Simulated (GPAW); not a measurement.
Computed results, one entry a study. Some values are withheld and marked by numbers in brackets.

## Screening of a field by 2H-MoS2 monolayer

The cell holds 3 atoms: 2 S and 1 Mo. Cell: a = 3.184 Å, b = 3.184 Å, c = 21.129 Å, α = 90.0°, β = 90.0°, γ = 120.0°. Vacuum lies along c.

- method: GPAW, PAW setups; slab in vacuum (and 2 further levels or steps)
- program: GPAW 26.7.0
- settings of one run: mode pw, cutoff 400 eV, PBE, k mesh (12, 12), fermi-dirac smearing, smearing width 0.05 eV, nbands 160, dipole on, probe 6.8 Å, vac 9 Å
- cost: 10 runs, 9 min in all on 1 thread of AMD EPYC 7B13 (Zen 3), shared host (the runs of this entry)
- notes: The layer’s cell and atoms come from the relaxation; spin-orbit coupling and temperature are left out.
- work function, both faces (Fermi level placed in the gap by the smearing): 5.11 eV
- ionisation energy from the upper face (highest filled level on the mesh): 5.96 eV
- electron affinity from the upper face (lowest empty Kohn-Sham level on the mesh): 4.30 eV
- dipole along the normal: -1.9e-4 e Å
- induced dipole per field: [1]
- out-of-plane polarisability per area, α/(ε0 A): 5.10 Å

**Question.** What are the withheld values?

[1] induced dipole per field (2H-MoS2 monolayer): 0.247 e Å per V/Å. The field induces 0.247 e Å per V/Å, a polarisable thickness α/(ε0 A) of 5.10 Å beside 3.13 Å between the outermost nuclei. A perfect conductor would give the distance between its two image planes; a dielectric of thickness t gives t(1 - 1/ε).

[Hosts, paths, dates, database ids (printed as entryN), source tags and the programs' standing remarks are cut or masked in the printed files.]
